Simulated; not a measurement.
# Li on graphene in every 18 sites: bands and core levels, part 2 of 5

Aim: core-level components, unfolded bands and work function of Li on graphene in every 18 sites.

DFT, PBE, plane-wave PAW, default files, scalar-relativistic (the session's first sound run).

So far, work function, upper face (eV): step 2 (the plain sheet) 4.25.

**3. Relaxation**

System of this step: LiC18. The cell holds 19 atoms: 1 Li and 18 C. Cell: a = 7.401 Å, b = 7.401 Å, c = 16.272 Å, α = 90.0°, β = 90.0°, γ = 120.0°. It derives from C. How the cell was made: modified sheet; group set above the sheet; group: Li. Vacuum lies along c.

Levels and vacuum steps follow bond lengths, so the atoms are relaxed first. A dipole correction cancels the field between unlike faces.

The input, input.yaml:

```yaml
crystal:
  lattice:
    - [7.401, 0.0, 0.0]
    - [-3.7005, 6.4094540134, 0.0]
    - [0.0, 0.0, 16.2721564625]
  atoms:
    - { symbol: Li, position: [0.331287467, 0.999179044, 0.569817312], spin: 0.3 }
    - { symbol: C, position: [0.776372913, 0.551992061, 0.434036172] }
    - { symbol: C, position: [0.8875622, 0.109356502, 0.433609738], spin: 0.3 }
    - { symbol: C, position: [0.440318179, 0.217465454, 0.43317629], spin: 0.3 }
    - { symbol: C, position: [0.444238146, 0.887350308, 0.43315974] }
    - { symbol: C, position: [0.554871286, 0.444510275, 0.432846339], spin: 0.3 }
    - { symbol: C, position: [0.447299398, 0.561458541, 0.432637758] }
    - { symbol: C, position: [0.777136571, 0.88798761, 0.432623589] }
    - { symbol: C, position: [0.219305808, 0.774351789, 0.432386157], spin: 0.3 }
    - { symbol: C, position: [0.556195605, 0.112303365, 0.431960299], spin: 0.3 }
    - { symbol: C, position: [0.8852346, 0.441913185, 0.431594156] }
    - { symbol: C, position: [0.112277227, 0.889476145, 0.431512612], spin: 0.3 }
    - { symbol: C, position: [0.778588725, 0.225896363, 0.431508916] }
    - { symbol: C, position: [0.113778881, 0.558231571, 0.431458908] }
    - { symbol: C, position: [0.889892592, 0.77715035, 0.430993115], spin: 0.3 }
    - { symbol: C, position: [0.554292688, 0.775994364, 0.430982059] }
    - { symbol: C, position: [0.221313844, 0.112907537, 0.430796461], spin: 0.3 }
    - { symbol: C, position: [0.109768129, 0.222790562, 0.430349281], spin: 0.3 }
    - { symbol: C, position: [0.222105512, 0.442000883, 0.430182688], spin: 0.3 }
magnetization:
  spin_polarized: true
kpoints:
  mp_grid: { grid: [6, 6, 1] }
scf:
  occupations: { method: fermi_dirac, width: 0.03 }
  n_extra_bands: 15
hamiltonian:
  xc: pbe
  pseudopotentials: { kind: paw }
output:
  forces: true
  write_potential: true
  volumetric_format: []
efield:
  axis: 3
  dipole_correction: true
relax:
  f_tol: 0.03
  max_steps: 45
```

Command:

```bash
> dft run input.yaml --threads 8 --pin off --max-ram 12288MiB --backend cpu --events-out ev --progress --plain --runs-dir out
```

Numbers of over 12 decimals in the logs are rounded to 6 here.

Output:

```text
Warning: the band count 53 (scf.n_extra_bands) hosts the net moment |M| = 3.3000 μB (N_el = 75) but caps the reachable moment at 2·n_bands − N_el = 31.0000 μB, below the 59 bands that the automatic rule leaves for it — a moment growing past the seed, or the majority channel's smearing tail, pins there with fewer empty majority states than that count leaves; raise or omit scf.n_extra_bands unless the cap is intended
[...]
Crystal: 19 atoms, lattice volume = 771.892 Å³
Basis set: ecut = 420 eV, 15163 PW (Γ), exchange–correlation on 100×100×240 points (8 copies of the dense FFT grid, shifted against one another)
Bands: 53, of which v1, the nominal top of the filled ones, is band 38 counted from 1 (37 counted from 0)
Symmetry: 1 space group operations
k-points: 20 of 36 (time reversal used)
[...]
Starting moments: Σ|m| = 3.3 μB on 11 of 19 sites
[...]
SCF iter   1: F=—  HF=-4732.844907 eV  |F-HF|=—  |Δ(HF+E_count)|=         —  Δρ=3.38e-2 (↑2.79e-2 ↓3.38e-2)  dr2=3.03e1  dr2_m=5.00e-1  M=0.113 μB ∫|m|=0.416 μB  β_m=0.30  ethr=3.10e-3  p=-0.000 e·Å  D=-3.72e-8 V/Å  ΔV_dip=0.00 eV  dr2_dipole=4.23e-1  V_vac-E_F(+/−)=7.12/7.12 eV  ⟨swp⟩=19.5  Hψ=15149  notcnv=0  defer=73
efield: sawtooth ramp at fractional position 0.9500 (placed from the atoms, in the widest stretch of the axis that holds none; the zero of the levels goes with the place), width 0.1000; the density the first Hamiltonian is built on has a dipole p = -0.000 e·Å; the dipole correction subtracts the counter field D = -3.72e-8 V/Å, which shifts the + side's vacuum level by +0.00 eV against the − side's; the planar-averaged density in the ramp window peaks in size at 8.6e-7 e/Å³
[...]
spin=Collinear: Resta preconditioning applied to the charge; magnetization (m = ρ↑ − ρ↓) channel mixes plain (no charge-response kernel on spin).
SCF iter   2: F=—  HF=-4724.597830 eV  |F-HF|=—  |Δ(HF+E_count)|=    8.25e0  Δρ=2.17e-2 (↑1.76e-2 ↓2.17e-2)  dr2=1.18e1  dr2_m=2.53e-1  M=0.106 μB ∫|m|=0.336 μB  β_m=0.30  ethr=3.10e-3  p=0.459 e·Å  D=1.08e-1 V/Å  ΔV_dip=-1.75 eV  dr2_dipole=1.19e-1  V_vac-E_F(+/−)=4.11/5.86 eV  ⟨swp⟩=4.8  Hψ=4606  notcnv=0  defer=333  κ⁻¹=1.0e0(r=1)
[...]
SCF iter   9: F=—  HF=-4720.371354 eV  |F-HF|=—  |Δ(HF+E_count)|=   9.15e-3  Δρ=7.04e-4 (↑7.04e-4 ↓6.49e-4)  dr2=1.17e-3  dr2_m=3.18e-3  M=0.419 μB ∫|m|=0.457 μB  β_m=1.20  ethr=3.20e-5  p=0.276 e·Å  D=6.48e-2 V/Å  ΔV_dip=-1.05 eV  dr2_dipole=1.31e-4  V_vac-E_F(+/−)=2.42/3.48 eV  ⟨swp⟩=4.6  Hψ=2834  notcnv=0  defer=283
[...]
spin-set hold released at iteration 9 (site moments contracting): the magnetisation degrees of freedom join the quasi-Newton model from the next iteration; the mixer history was flushed
SCF iter  10: F=—  HF=-4720.388210 eV  |F-HF|=—  |Δ(HF+E_count)|=   1.69e-2  Δρ=1.03e-3 (↑1.03e-3 ↓4.40e-4)  dr2=1.37e-1  dr2_m=1.37e-3  M=0.575 μB ∫|m|=0.587 μB  β_m=1.20  ethr=1.56e-6  p=0.269 e·Å  D=6.30e-2 V/Å  ΔV_dip=-1.03 eV  dr2_dipole=4.08e-2  V_vac-E_F(+/−)=2.50/3.53 eV  ⟨swp⟩=7.1  Hψ=5272  notcnv=0  defer=282  κ⁻¹=1.0e0(r=1)
density mixer auto → broyden: no gap read (density of states about μ 0.38 of a free-electron gas's, 80 screened modes)
SCF iter  11: F=—  HF=-4720.391681 eV  |F-HF|=—  |Δ(HF+E_count)|=   3.47e-3  Δρ=1.18e-3 (↑1.18e-3 ↓4.96e-4)  dr2=1.75e-1  dr2_m=1.91e-3  M=0.594 μB ∫|m|=0.607 μB  β_m=1.20  ethr=1.56e-6  p=0.278 e·Å  D=6.52e-2 V/Å  ΔV_dip=-1.06 eV  dr2_dipole=5.31e-2  V_vac-E_F(+/−)=2.48/3.54 eV  ⟨swp⟩=3.1  Hψ=3292  notcnv=0  defer=290  κ⁻¹=6.7e-4(r=2)
[...]
SCF iter  17: F=-4720.385998 eV  HF=-4720.385988 eV  |F-HF|=9.29e-6  |Δ(HF+E_count)|=   5.77e-6  Δρ=2.81e-6 (↑2.81e-6 ↓2.03e-6)  dr2=6.63e-7  dr2_m=5.78e-9  M=0.396 μB ∫|m|=0.396 μB  ethr=1.57e-8  p=0.252 e·Å  D=5.90e-2 V/Å  ΔV_dip=-0.96 eV  dr2_dipole=1.61e-7  V_vac-E_F(+/−)=2.52/3.48 eV  ⟨swp⟩=10.3  Hψ=13227  notcnv=0
WARN: efield: at this solve's end the planar-averaged density reaches 2.03e-5 e/Å³ inside the ramp window [0.8885, 0.1115] (bound 1e-5 e/Å³); the window's nearer edge stands 5.19 Å from this solve's nearest atom along the axis. Its work functions, free energy, forces, stress, dipole, levels and responses can be off, and this figure does not tell by how much. A short vacuum, a low `basis.ecutwfc` or `basis.ecutrho_ratio` and negative occupations (`scf.occupations.method`) can put density there. See the manual's quickstart, § The vacuum guard
SCF 1 converged in 17 iterations: F = -4720.385998 eV  dr2 = 6.63e-7
[...]
relax step   1: F+E_penalty+E_count = -4720.38599756 eV  Δ(F+E_penalty+E_count) = +0.000e0 eV  max|allowed force component| = 3.082e0 eV/Å  Δτ_max = 0.0000 Å  (17 SCF iters, dr2 threshold 2.25e-5 eV, accepted)
[...]
Starting moments: Σ|m| = 3.3 μB on 11 of 19 sites; this step starts from the density that it was given
[...]
iter 1 solved again at ethr=1.53e-4 eV; its pass at ethr=3.10e-3 eV (dr2=1.15e-1 eV) is discarded
SCF iter   1: F=—  HF=-4720.673704 eV  |F-HF|=—  |Δ(HF+E_count)|=         —  Δρ=3.16e-3 (↑3.16e-3 ↓2.99e-3)  dr2=1.16e-1  dr2_m=4.20e-2  M=0.232 μB ∫|m|=0.261 μB  β_m=0.72  ethr=1.53e-4  p=0.252 e·Å  D=5.90e-2 V/Å  ΔV_dip=-0.96 eV  dr2_dipole=3.53e-3  V_vac-E_F(+/−)=2.49/3.45 eV  ⟨swp⟩=3.4  Hψ=10233  notcnv=0  defer=256
efield: sawtooth ramp at fractional position 0.9500 (handed on by an earlier solve), width 0.1000; the density the first Hamiltonian is built on has a dipole p = 0.252 e·Å; the dipole correction subtracts the counter field D = 5.90e-2 V/Å, which shifts the + side's vacuum level by -0.96 eV against the − side's; the planar-averaged density in the ramp window peaks in size at 1.9e-5 e/Å³
[...]
SCF iter   2: F=—  HF=-4720.771030 eV  |F-HF|=—  |Δ(HF+E_count)|=   9.73e-2  Δρ=1.54e-3 (↑1.54e-3 ↓1.39e-3)  dr2=4.26e-2  dr2_m=5.68e-3  M=0.227 μB ∫|m|=0.236 μB  β_m=1.19  ethr=1.53e-4  p=0.297 e·Å  D=6.96e-2 V/Å  ΔV_dip=-1.13 eV  dr2_dipole=3.13e-3  V_vac-E_F(+/−)=2.29/3.42 eV  ⟨swp⟩=5.0  Hψ=4484  notcnv=0  defer=262  κ⁻¹=1.0e0(r=1)
density mixer auto → broyden: gapped, with many states about μ (density of states about μ 0.47 of a free-electron gas's, 80 screened modes)
SCF iter   3: F=—  HF=-4720.774135 eV  |F-HF|=—  |Δ(HF+E_count)|=   3.11e-3  Δρ=6.15e-4 (↑6.15e-4 ↓4.97e-4)  dr2=2.47e-2  dr2_m=4.95e-4  M=0.338 μB ∫|m|=0.339 μB  β_m=0.84  ethr=5.68e-5  p=0.369 e·Å  D=8.66e-2 V/Å  ΔV_dip=-1.41 eV  dr2_dipole=7.99e-3  V_vac-E_F(+/−)=2.09/3.50 eV  ⟨swp⟩=4.7  Hψ=4430  notcnv=0  defer=264  κ⁻¹=2.1e-1(r=2)
[...]
SCF iter   9: F=-4720.774028 eV  HF=-4720.774024 eV  |F-HF|=4.03e-6  |Δ(HF+E_count)|=   6.37e-6  Δρ=4.44e-6 (↑4.44e-6 ↓4.11e-6)  dr2=5.39e-7  dr2_m=5.91e-9  M=0.280 μB ∫|m|=0.280 μB  ethr=9.66e-8  p=0.332 e·Å  D=7.79e-2 V/Å  ΔV_dip=-1.27 eV  dr2_dipole=3.12e-9  V_vac-E_F(+/−)=2.21/3.47 eV  ⟨swp⟩=9.3  Hψ=15278  notcnv=0
[...]
SCF 2 converged in 9 iterations: F = -4720.774028 eV  dr2 = 5.39e-7
relax step   2: F+E_penalty+E_count = -4720.77402787 eV  Δ(F+E_penalty+E_count) = -3.880e-1 eV  max|allowed force component| = 1.369e0 eV/Å  Δτ_max = 0.1960 Å  (9 SCF iters, dr2 threshold 1.00e-4 eV, accepted)
SCF iter   1: F=—  HF=-4720.852981 eV  |F-HF|=—  |Δ(HF+E_count)|=         —  Δρ=1.29e-3 (↑1.23e-3 ↓1.29e-3)  dr2=3.51e-2  dr2_m=5.81e-4  M=0.257 μB ∫|m|=0.266 μB  β_m=1.20  ethr=1.22e-4  p=0.332 e·Å  D=7.79e-2 V/Å  ΔV_dip=-1.27 eV  dr2_dipole=2.61e-4  V_vac-E_F(+/−)=2.20/3.47 eV  ⟨swp⟩=5.9  Hψ=6238  notcnv=0  defer=269
[...]
SCF iter   9: F=-4720.842292 eV  HF=-4720.842292 eV  |F-HF|=1.57e-7  |Δ(HF+E_count)|=   8.25e-7  Δρ=2.63e-6 (↑2.63e-6 ↓2.56e-6)  dr2=2.46e-7  dr2_m=1.71e-9  M=0.271 μB ∫|m|=0.271 μB  ethr=1.38e-8  p=0.340 e·Å  D=7.96e-2 V/Å  ΔV_dip=-1.30 eV  dr2_dipole=4.86e-8  V_vac-E_F(+/−)=2.18/3.48 eV  ⟨swp⟩=8.7  Hψ=14219  notcnv=0
[...]
the starting moments were not kept: the SCF closed with an absolute magnetisation of 2.7e-1 μB, where they sum to 3.3 μB in size (11 sites). That is at most 0.1 of that sum.
SCF 3 converged in 9 iterations: F = -4720.842292 eV  dr2 = 2.46e-7
relax step   3: F+E_penalty+E_count = -4720.84229215 eV  Δ(F+E_penalty+E_count) = -6.826e-2 eV  max|allowed force component| = 7.440e-1 eV/Å  Δτ_max = 0.0211 Å  (9 SCF iters, dr2 threshold 1.00e-4 eV, accepted)
[...]
relax step   4: F+E_penalty+E_count = -4720.96966930 eV  Δ(F+E_penalty+E_count) = -1.274e-1 eV  max|allowed force component| = 3.793e-1 eV/Å  Δτ_max = 0.1961 Å  (9 SCF iters, dr2 threshold 1.00e-4 eV, accepted)
[...]
relax step   5: F+E_penalty+E_count = -4720.98968341 eV  Δ(F+E_penalty+E_count) = -2.001e-2 eV  max|allowed force component| = 2.642e-1 eV/Å  Δτ_max = 0.0571 Å  (8 SCF iters, dr2 threshold 3.74e-5 eV, accepted)
[...]
relax step   6: F+E_penalty+E_count = -4721.00335997 eV  Δ(F+E_penalty+E_count) = -1.368e-2 eV  max|allowed force component| = 6.908e-2 eV/Å  Δτ_max = 0.1126 Å  (7 SCF iters, dr2 threshold 1.81e-5 eV, accepted)
SCF iter   1: F=—  HF=-4721.003756 eV  |F-HF|=—  |Δ(HF+E_count)|=         —  Δρ=2.33e-4 (↑2.33e-4 ↓2.23e-4)  dr2=1.00e-3  dr2_m=2.37e-4  M=0.038 μB ∫|m|=0.039 μB  β_m=0.53  ethr=8.56e-6  p=0.575 e·Å  D=1.35e-1 V/Å  ΔV_dip=-2.19 eV  dr2_dipole=6.22e-5  V_vac-E_F(+/−)=1.14/3.33 eV  ⟨swp⟩=3.4  Hψ=4769  notcnv=0  defer=249
[...]
SCF iter  10: F=-4721.004065 eV  HF=-4721.004065 eV  |F-HF|=7.44e-9  |Δ(HF+E_count)|=   9.49e-9  Δρ=1.56e-7 (↑1.55e-7 ↓1.56e-7)  dr2=2.74e-9  dr2_m=1.83e-11  M=0.037 μB ∫|m|=0.037 μB  ethr=6.20e-11  p=0.562 e·Å  D=1.32e-1 V/Å  ΔV_dip=-2.14 eV  dr2_dipole=9.03e-10  V_vac-E_F(+/−)=1.19/3.33 eV  ⟨swp⟩=6.1  Hψ=11934  notcnv=0
[...]
SCF 7 converged in 10 iterations: F = -4721.004065 eV  dr2 = 2.74e-9
relax step   7: F+E_penalty+E_count = -4721.00406489 eV  Δ(F+E_penalty+E_count) = -7.049e-4 eV  max|allowed force component| = 1.244e-3 eV/Å  Δτ_max = 0.0144 Å  (10 SCF iters, accepted)
NSCF: frozen V_eff on 20 k-points
the search or the solves at the SCF's close seem to have found levels that the self-consistency loop had missed (the run counts 4). By its estimate they hold under 1e-12 electrons; where the run keeps them, the occupations were computed again with them
[...]
SCF converged after 10 iterations
Magnetization: 0.0373 μB (37.5187 up, 37.4813 down)
Absolute magnetization: 0.0374 μB (∫|ρ↑−ρ↓|, with the PAW one-centre terms)
[...]
Per-site moments (μB) at R_I (Å): [(0.00182578, 0.902270), (5.063821271855525e-5, 0.586185), (5.075092589282026e-5, 0.586186), (2.5532026522541015e-5, 0.587306), (2.5509142137033472e-5, 0.587308), (6.574740493467525e-5, 0.586185), (5.0641520095790896e-5, 0.586187), (5.067727776096439e-5, 0.586186), (2.563690470908844e-5, 0.587307), (2.531096454733432e-5, 0.587306), (5.0630440943214296e-5, 0.586185), (2.541453479869853e-5, 0.587305), (6.567786191658018e-5, 0.586186), (6.564170909937143e-5, 0.586185), (6.559780262334524e-5, 0.586186), (6.560547494080444e-5, 0.586186), (2.5415431379944776e-5, 0.587311), (6.568385143414354e-5, 0.586186), (5.0599899691938735e-5, 0.586188)]
Free energy (F): -4721.004065 eV
[...]
Internal energy: -4720.995064 eV  (E = F + TS)
E sigma→0 (E₀):  -4720.999565 eV
Entropy (-TS):   -0.009001 eV (-0.474 meV/atom)
Fermi energy:    0.097648 eV
Dipole field:    D = 0.131825 V/Å  (p = 0.562333 e·Å, saw-weighted, corrected)
Work function:   Φ+ = 1.1894 eV   Φ− = 3.3348 eV
Levels:          The Fermi level and band energies are counted from a zero that moves with the ramp; work functions are not
[...]
--- Forces (eV/Å), atoms counted from 1 ---
  atom   1  Li     0.00005532     0.00020588    -0.00106777
  atom   2  C     -0.00004219     0.00055572    -0.00018465
  atom   3  C      0.00028847     0.00025720    -0.00004538
  atom   4  C      0.00005177     0.00031039     0.00035450
  atom   5  C      0.00068030     0.00005319    -0.00004943
  atom   6  C     -0.00010248     0.00027037     0.00082761
  atom   7  C      0.00062177     0.00071347    -0.00041766
  atom   8  C     -0.00029855    -0.00002040    -0.00018516
  atom   9  C      0.00005744    -0.00002627     0.00030366
  atom  10  C      0.00025744     0.00003039    -0.00056786
  atom  11  C      0.00038077    -0.00124441    -0.00060847
  atom  12  C     -0.00011422    -0.00017370    -0.00029753
  atom  13  C      0.00012261     0.00038568     0.00057984
  atom  14  C     -0.00006216     0.00025569     0.00074068
  atom  15  C     -0.00042833    -0.00011382     0.00039920
  atom  16  C     -0.00001578    -0.00069448     0.00047814
  atom  17  C     -0.00090700    -0.00022933    -0.00060710
  atom  18  C      0.00045916     0.00006153     0.00076547
  atom  19  C     -0.00100487    -0.00059688    -0.00067335
  max |Σ_I F_I| component: 2.55e-4 eV/Å
--- Band table (eV; the first three rows and the last of 40) ---
  k-point 0 ↑: bands = [... 34 lower, -3.9320, -1.1440, -1.1440, -1.0087, -1.0086, 0.0893, 1.5523, 2.6572, ... 11 higher]
  k-point 1 ↑: bands = [... 34 lower, -4.0895, -1.9840, -1.9749, -0.2064, -0.1910, 0.1663, 1.6361, 2.3599, ... 11 higher]
  k-point 2 ↑: bands = [... 34 lower, -3.8273, -2.8646, -2.8628, 0.3549, 0.6205, 0.6498, 1.1610, 1.7416, ... 11 higher]
  k-point 19 ↓: bands = [... 34 lower, -3.6187, -3.6044, -3.3269, 0.5826, 0.7338, 1.4181, 1.4212, 1.4263, ... 11 higher]
--- Relaxed structure (7 steps of the walk, 7 accepted, 0 SCFs on fresh bases) ---
  F+E_penalty+E_count = -4721.00406489 eV   max|allowed force component| = 1.244e-3 eV/Å
  atoms:
    - { symbol: Li, position: [0.332715, 0.999572, 0.534949] }
    - { symbol: C, position: [0.777159, 0.555165, 0.434237] }
    - { symbol: C, position: [0.888297, 0.110735, 0.434236] }
    - { symbol: C, position: [0.444387, 0.222912, 0.433298] }
    - { symbol: C, position: [0.444385, 0.887938, 0.433297] }
    - { symbol: C, position: [0.555449, 0.445036, 0.434242] }
    - { symbol: C, position: [0.443867, 0.555165, 0.434238] }
    - { symbol: C, position: [0.777161, 0.888459, 0.434237] }
    - { symbol: C, position: [0.221070, 0.776280, 0.433295] }
    - { symbol: C, position: [0.556044, 0.111255, 0.433301] }
    - { symbol: C, position: [0.888299, 0.444031, 0.434239] }
    - { symbol: C, position: [0.109414, 0.887939, 0.433299] }
    - { symbol: C, position: [0.778168, 0.222316, 0.434245] }
    - { symbol: C, position: [0.110009, 0.554156, 0.434243] }
    - { symbol: C, position: [0.887291, 0.776877, 0.434245] }
    - { symbol: C, position: [0.555450, 0.776879, 0.434244] }
    - { symbol: C, position: [0.221073, 0.111256, 0.433302] }
    - { symbol: C, position: [0.110008, 0.222317, 0.434245] }
    - { symbol: C, position: [0.221594, 0.444029, 0.434240] }
```

Wall time 7.3 min (8 threads of Arm Neoverse N1, shared host); peak memory 2.6 GiB.

The steps of the relaxation:

| step | energy less that of the first step (eV) | largest force component (eV/Å) |
| --- | --- | --- |
| 1 | 0.0000 | 3.0821 |
| 2 | -0.3880 | 1.3687 |
| 3 | -0.4563 | 0.7440 |
| 4 | -0.5837 | 0.3793 |
| 5 | -0.6037 | 0.2642 |
| 6 | -0.6174 | 0.0691 |
| 7 | -0.6181 | 0.0012 |

The atoms that moved most (Å):

| atom | dx | dy | dz | length |
| --- | --- | --- | --- | --- |
| Li1 | 0.009 | 0.003 | -0.567 | 0.567 |
| C19 | -0.011 | 0.013 | 0.066 | 0.068 |
| C18 | 0.004 | -0.003 | 0.063 | 0.064 |
| C15 | -0.018 | -0.002 | 0.053 | 0.056 |
| C14 | -0.013 | -0.026 | 0.045 | 0.054 |
| C16 | 0.005 | 0.006 | 0.053 | 0.054 |
| C13 | 0.010 | -0.023 | 0.045 | 0.051 |
| C7 | -0.002 | -0.040 | 0.026 | 0.048 |

Numbers from this step:

* free energy: -4721.0041 eV
* energy at zero smearing: -4720.9996 eV
* smearing term TS: 0.009001 eV
* Fermi energy: 0.09765 eV
* magnetization: 0.03731 μB
* absolute magnetization: 0.03739 μB
* symmetry operations: 1
* work function, upper face: 1.189 eV
* work function, lower face: 3.335 eV

The relaxation ends 33 meV an atom lower, with a largest force component of 0.0012 eV/Å.

[end of part 2 of 5]

[Logs are printed without paths, hosts, clocks, repeated set-up lines and the standing remarks that a program may print on its own settings, such as how far it seeks lower states.]

[Hosts, paths, dates, database ids (printed as entryN), source tags and the programs' standing remarks are cut or masked in the printed files.]

[Maps of the electrostatic potential energy from the program leave out the sawtooth potential of an applied field or a dipole correction, so their vacuum need not be flat; work functions include it.]
